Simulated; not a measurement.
Records of electronic-structure calculations.

```
! title: Y2Si2B, from a guessed structure to a relaxed one
! method: DFT, r2SCAN, plane-wave PAW, files of the set soft_1, scalar-relativistic, no spin, cell and ions relaxed at zero pressure; PAW set soft_1
! program: unnamed code
! settings: cutoff 500 eV, 8×8×8 k-mesh, Fermi-Dirac occupations, smearing width 0.05 eV, PAW set soft 1
! cost: 1 run, 70 s in all on 4 threads of Arm Neoverse V1, shared host (the runs of this entry)
! space group, relaxed: Immm
! conventional cell: a = 3.452, b = 5.846, c = 8.864 Å; α = 90.0°, β = 90.0°, γ = 90.0°
! volume per atom: 17.89 Å³ (guess 18.17)
CELL_PARAMETERS angstrom
-1.72585 2.92322 4.43216
1.72585 -2.92322 4.43216
1.72585 2.92322 -4.43216
ATOMIC_POSITIONS crystal
Y 0.71058 0.21058 0.50000
Y 0.28942 0.78942 0.50000
Si 0.76691 0.50000 0.26691
Si 0.23309 0.50000 0.73309
B 0.00000 0.00000 0.00000
```

[Logs are printed without paths, hosts, clocks, repeated set-up lines and the standing remarks that a program may print on its own settings, such as how far it seeks lower states.]

[Hosts, paths, dates, database ids (printed as entryN), source tags and the programs' standing remarks are cut or masked in the printed files.]
